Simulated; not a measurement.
# Simulated STM of Pd(531), part 3 of 3

Wanted: filled- and empty-state images of Pd(531).

Plane-wave DFT, PBEsol, built-in PAW (the session's first sound run).

So far, work function, upper face (eV): step 2 (relaxing the slab) 4.84; step 3 (images and spectra) 4.85.

### Step 4. Varying the input

Level of this step: plane-wave DFT, PBEsol, built-in PAW; Tersoff-Hamann images.

A run with a changed input: it repeats the earlier run that gave the images with kpoints.mp_grid.grid from [14, 14, 1] to [3, 3, 1]; its output block differs too.

input.yaml

```yaml
crystal:
  lattice:
    - [4.76425755, 0.0, 0.0]
    - [-0.79404292, 4.6976213, 0.0]
    - [0.0, 0.0, 23.5753001018]
  atoms:
    - { symbol: Pd, position: [0.77142857, 0.62857143, 0.360546842] }
    - { symbol: Pd, position: [0.02857143, 0.17142857, 0.3884374736] }
    - { symbol: Pd, position: [0.28571429, 0.71428571, 0.4163281052] }
    - { symbol: Pd, position: [0.5409076212, 0.2528259008, 0.4396676819] }
    - { symbol: Pd, position: [0.794373814, 0.7953506652, 0.4702015457] }
    - { symbol: Pd, position: [0.0502765994, 0.3394280831, 0.4978167494] }
    - { symbol: Pd, position: [0.3100735284, 0.8903486227, 0.5240756813] }
    - { symbol: Pd, position: [0.5656827656, 0.4370803138, 0.5542886039] }
    - { symbol: Pd, position: [0.8149276914, 0.9716692218, 0.5825515307] }
    - { symbol: Pd, position: [0.0770406723, 0.51559821, 0.606226233] }
    - { symbol: Pd, position: [0.3265881088, 0.0545609663, 0.6300550089] }
kpoints:
  mp_grid: { grid: [3, 3, 1] }
hamiltonian:
  xc: pbesol
scf:
  occupations: { method: fermi_dirac, width: 0.05 }
  convergence: { dr2_threshold: 1.0e-09 }
  n_extra_bands: 23
efield:
  axis: 3
  dipole_correction: true
  ramp_position: 0.97
  ramp_width: 0.06
output:
  band_densities: [{ e_range: [-1.0, 0] }, { e_range: [0, 1.0] }]
  write_potential: true
  write_density: true
  volumetric_format: npy
```

Command:

```sh
dft run input.yaml --threads 4 --pin off --max-ram 6144MiB --backend cpu --events-out ev --progress --plain --runs-dir out
```

Numbers of over 12 decimals in the logs are rounded to 6 here.

Output:

```text
[...]
Crystal: 11 atoms, lattice volume = 527.631 Å³
Basis set: ecut = 420 eV, 10261 PW (Γ)
Bands: 122, of which v1, the nominal top of the filled ones, is band 99 counted from 1 (98 counted from 0)
Symmetry: 1 space group operations
[...]
k-points: 5 of 9 (time reversal used)
[...]
SCF iter   1: F=—  HF=-75967.410364 eV  |F-HF|=—  |Δ(HF+E_count)|=         —  Δρ=1.05e-2  dr2=1.26e0  ethr=1.77e-3  p=-0.009 e·Å  D=-3.24e-3 V/Å  ΔV_dip=0.08 eV  dr2_dipole=3.80e-3  V_vac-E_F(+/−)=4.66/4.59 eV  ⟨swp⟩=8.2  Hψ=2730  notcnv=0  defer=27
[...]
SCF iter  16: F=-75967.308787 eV  HF=-75967.308787 eV  |F-HF|=4.22e-10  |Δ(HF+E_count)|=  9.02e-10  Δρ=1.39e-7  dr2=2.45e-10  ethr=1.00e-12  p=-0.010 e·Å  D=-3.46e-3 V/Å  ΔV_dip=0.08 eV  dr2_dipole=9.65e-14  V_vac-E_F(+/−)=4.86/4.78 eV  ⟨swp⟩=17.6  Hψ=2699  notcnv=0
SCF 1 converged in 16 iterations: F = -75967.308787 eV  dr2 = 2.45e-10
[...]
SCF converged after 16 iterations
Free energy (F): -75967.308787 eV
[...]
Internal energy: -75967.089921 eV  (E = F + TS)
E sigma→0 (E₀):  -75967.199354 eV
Entropy (-TS):   -0.218866 eV (-19.897 meV/atom)
Fermi energy:    2.687948 eV
Dipole field:    D = -0.003463 V/Å  (p = -0.010099 e·Å, saw-weighted, corrected)
Work function:   Φ+ = 4.8568 eV   Φ− = 4.7751 eV
[...]
--- Band table (eV; the first three rows and the last of 5) ---
  k-point 0: bands = [... 95 lower, 2.4053, 2.5463, 2.5831, 2.6253, 2.7121, 2.7366, 2.8742, 4.6074, ... 19 higher]
  k-point 1: bands = [... 95 lower, 2.4692, 2.5596, 2.5976, 2.6309, 2.6977, 2.7819, 2.8476, 3.5798, ... 19 higher]
  k-point 2: bands = [... 95 lower, 2.4724, 2.5349, 2.5906, 2.6386, 2.8222, 2.8571, 3.0110, 3.1583, ... 19 higher]
  k-point 4: bands = [... 95 lower, 2.4592, 2.5227, 2.5858, 2.6436, 2.7019, 2.8386, 3.4191, 3.7118, ... 19 higher]
--- Band densities, each state counted as filled ---
  window                                       electrons  max residual (eV)  cut levels
  e_range: [-1, 0]                             25.777778             2.3e-6           0
  e_range: [0, 1]                               7.333333             4.5e-4           0
```

Elapsed: 14 s, on 4 threads of Arm Neoverse V2, shared host; peak memory 1.4 GiB; 55 s of CPU time.

| quantity | this run | earlier run | difference |
| --- | --- | --- | --- |
| work function, upper face (eV) | 4.857 | 4.850 | 0.0067 |
| work function, lower face (eV) | 4.775 | 4.772 | 0.0030 |
| dipole along the normal (e·Å) | -0.01010 | -0.009637 | -4.6e-4 |
| decay constant at -1 V (Å⁻¹) | 1.289 | 1.296 | -0.0065 |
| corrugation at -1 V, setpoint from 3.5 Å (Å) | 0.5760 | 0.5656 | 0.010 |
| decay constant at +1 V (Å⁻¹) | 1.103 | 1.112 | -0.0092 |
| corrugation at +1 V, setpoint from 3.5 Å (Å) | 0.5361 | 0.5144 | 0.022 |

What moves beyond 0.01 in its unit (for the dipole 0.5 % and 5e-5 e·Å, for corrugations under 0.1 Å a tenth of their size): dipole along the normal (-0.000462 e·Å), corrugation at +1 V, setpoint from 3.5 Å (+0.0218 Å) and corrugation at -1 V, setpoint from 3.5 Å (+0.0104 Å).

The change shows in the results, which are not taken further.

### Step 5. A changed input

Another changed input: it repeats the earlier run that gave the images with scf.occupations.method from fermi_dirac to gaussian and scf.occupations.width from 0.05 to 0.15; its output block differs too.

input.yaml: that of step 4 with these lines changed.

```diff
@@ -18,3 +18,3 @@
 kpoints:
-  mp_grid: { grid: [3, 3, 1] }
+  mp_grid: { grid: [14, 14, 1] }
 hamiltonian:
@@ -22,3 +22,3 @@
 scf:
-  occupations: { method: fermi_dirac, width: 0.05 }
+  occupations: { method: gaussian, width: 0.15 }
   convergence: { dr2_threshold: 1.0e-09 }
```

Output:

```text
[...]
Crystal: 11 atoms, lattice volume = 527.631 Å³
Basis set: ecut = 420 eV, 10261 PW (Γ)
Bands: 122, of which v1, the nominal top of the filled ones, is band 99 counted from 1 (98 counted from 0)
Symmetry: 1 space group operations
[...]
k-points: 100 of 196 (time reversal used)
[...]
SCF iter   1: F=—  HF=-75967.531942 eV  |F-HF|=—  |Δ(HF+E_count)|=         —  Δρ=9.63e-3  dr2=1.24e0  ethr=1.77e-3  p=-0.009 e·Å  D=-3.24e-3 V/Å  ΔV_dip=0.08 eV  dr2_dipole=5.06e-3  V_vac-E_F(+/−)=4.64/4.56 eV  ⟨swp⟩=7.4  Hψ=54817  notcnv=0  defer=498
[...]
SCF iter  15: F=-75967.442214 eV  HF=-75967.442214 eV  |F-HF|=4.22e-10  |Δ(HF+E_count)|=   1.21e-9  Δρ=2.61e-7  dr2=7.25e-10  ethr=1.00e-12  p=-0.010 e·Å  D=-3.31e-3 V/Å  ΔV_dip=0.08 eV  dr2_dipole=7.79e-12  V_vac-E_F(+/−)=4.85/4.77 eV  ⟨swp⟩=17.0  Hψ=48370  notcnv=0
SCF 1 converged in 15 iterations: F = -75967.442214 eV  dr2 = 7.25e-10
[...]
SCF converged after 15 iterations
Free energy (F): -75967.442214 eV
[...]
Internal energy: -75967.168321 eV  (E = F + TS)
E sigma→0 (E₀):  -75967.305268 eV
Entropy (-TS):   -0.273893 eV (-24.899 meV/atom)
Fermi energy:    2.705601 eV
Dipole field:    D = -0.003316 V/Å  (p = -0.009668 e·Å, saw-weighted, corrected)
Work function:   Φ+ = 4.8467 eV   Φ− = 4.7685 eV
[...]
--- Band table (eV; the first three rows and the last of 100) ---
  k-point 0: bands = [... 95 lower, 2.4021, 2.5323, 2.5780, 2.6174, 2.7067, 2.7333, 2.8713, 4.6020, ... 19 higher]
  k-point 1: bands = [... 95 lower, 2.4212, 2.4993, 2.6005, 2.6236, 2.7001, 2.7580, 2.8873, 4.5609, ... 19 higher]
  k-point 2: bands = [... 95 lower, 2.4418, 2.4986, 2.6161, 2.6488, 2.6971, 2.8094, 2.9513, 4.0036, ... 19 higher]
  k-point 99: bands = [... 95 lower, 2.5924, 2.6661, 2.7026, 2.7211, 2.8383, 3.0417, 3.4240, 3.6649, ... 19 higher]
--- Band densities, each state counted as filled ---
  window                                       electrons  max residual (eV)  cut levels
  e_range: [-1, 0]                             25.877551             5.1e-6           0
  e_range: [0, 1]                               7.397959             3.3e-4           0
```

Run time: 4.6 min. Hardware: 4 threads; peak memory 6 GiB; 18 min of CPU time.

Numbers from this step:

```yaml
energy_at_zero_smearing: -75967.3053 eV
work_function_upper_face: 4.847 eV
work_function_lower_face: 4.769 eV
dipole_along_the_normal: -0.009668 e·Å
step_between_the_vacuum_levels: 0.07817 eV
```

Tip height over the top atom over a1 and a2. Constant current at the density 3.053e-05 e/Å^3, sample bias -1 V.

Ten even steps from '0' (3.18 Å) to '9' (3.74 Å):
```
6789999886532234
5788998876432234
5678888764321124
5667777653210123
4566665532100123
4556655421000023
4555554321000123
4455554321000123
4455555432111123
4556666543221123
4566777654332223
4567888765432223
5678898876543234
5688999987543334
5789999987643334
6789999987543234
```
Columns: a1 from 0 to 0.938; rows upwards: a2 from 0 to 0.938.

Tip height over the top atom over a1 and a2. Constant current at the density 7.286e-05 e/Å^3, sample bias +1 V.

Ten even steps from '0' (3.22 Å) to '9' (3.73 Å):
```
6788998876432234
5678888765322234
5667777653211123
4566665532100123
3455554421000012
3445544321000012
3344444321000012
3344444332100112
3445555443211122
3456666654322223
4567777765432223
5677888876543334
5678999887543334
6789999987644344
6789999987543345
6789999876543335
```
Columns: a1 from 0 to 0.938; rows upwards: a2 from 0 to 0.938.

| quantity | this run | earlier run | difference |
| --- | --- | --- | --- |
| work function, upper face (eV) | 4.847 | 4.850 | -0.0033 |
| work function, lower face (eV) | 4.769 | 4.772 | -0.0036 |
| dipole along the normal (e·Å) | -0.009668 | -0.009637 | -3.1e-5 |
| decay constant at -1 V (Å⁻¹) | 1.296 | 1.296 | -2.9e-6 |
| corrugation at -1 V, setpoint from 3.5 Å (Å) | 0.5673 | 0.5656 | 0.0017 |
| decay constant at +1 V (Å⁻¹) | 1.112 | 1.112 | -2.0e-4 |
| corrugation at +1 V, setpoint from 3.5 Å (Å) | 0.5133 | 0.5144 | -0.0010 |

Nothing in the table moves by 0.01 in its unit (for the dipole 0.5 % and 5e-5 e·Å).

### Step 6. What came out

```json
{"work function": "4.85 eV", "filled states, sample bias -0.3 V, setpoint the mean density at 3.5 Å": "corrugation 0.73 Å, highest over Pd", "filled states, sample bias -1 V, setpoint the mean density at 3.5 Å": "corrugation 0.57 Å, highest over Pd", "filled states, sample bias -2 V, setpoint the mean density at 3.5 Å": "corrugation 0.51 Å, highest over Pd", "empty states, sample bias +0.3 V, setpoint the mean density at 3.5 Å": "corrugation 0.50 Å, highest over Pd", "empty states, sample bias +1 V, setpoint the mean density at 3.5 Å": "corrugation 0.51 Å, highest over Pd", "empty states, sample bias +2 V, setpoint the mean density at 3.5 Å": "corrugation 0.46 Å, highest over Pd"}
```

What this shows: The bright spots lie over Pd in the filled states and over Pd in the empty states, with corrugations from 0.46 to 0.73 Å. Between 3 and 5 Å the density falls as exp(−2κz) with κ from 1.02 to 1.32 Å⁻¹, so the current drops by a factor of 7.7 to 14 per ångström. On this stepped face the corrugation is mostly the profile of the step. The Tersoff-Hamann model takes an s-wave tip and leaves out forces between tip and sample. The in-plane cell was held at the value typed in, not relaxed. Spin-orbit coupling is left out, which matters for the bands of elements this heavy.

[Logs are printed without paths, hosts, clocks, repeated set-up lines and the standing remarks that a program may print on its own settings, such as how far it seeks lower states.]

[Hosts, paths, dates, database ids (printed as entryN), source tags and the programs' standing remarks are cut or masked in the printed files.]
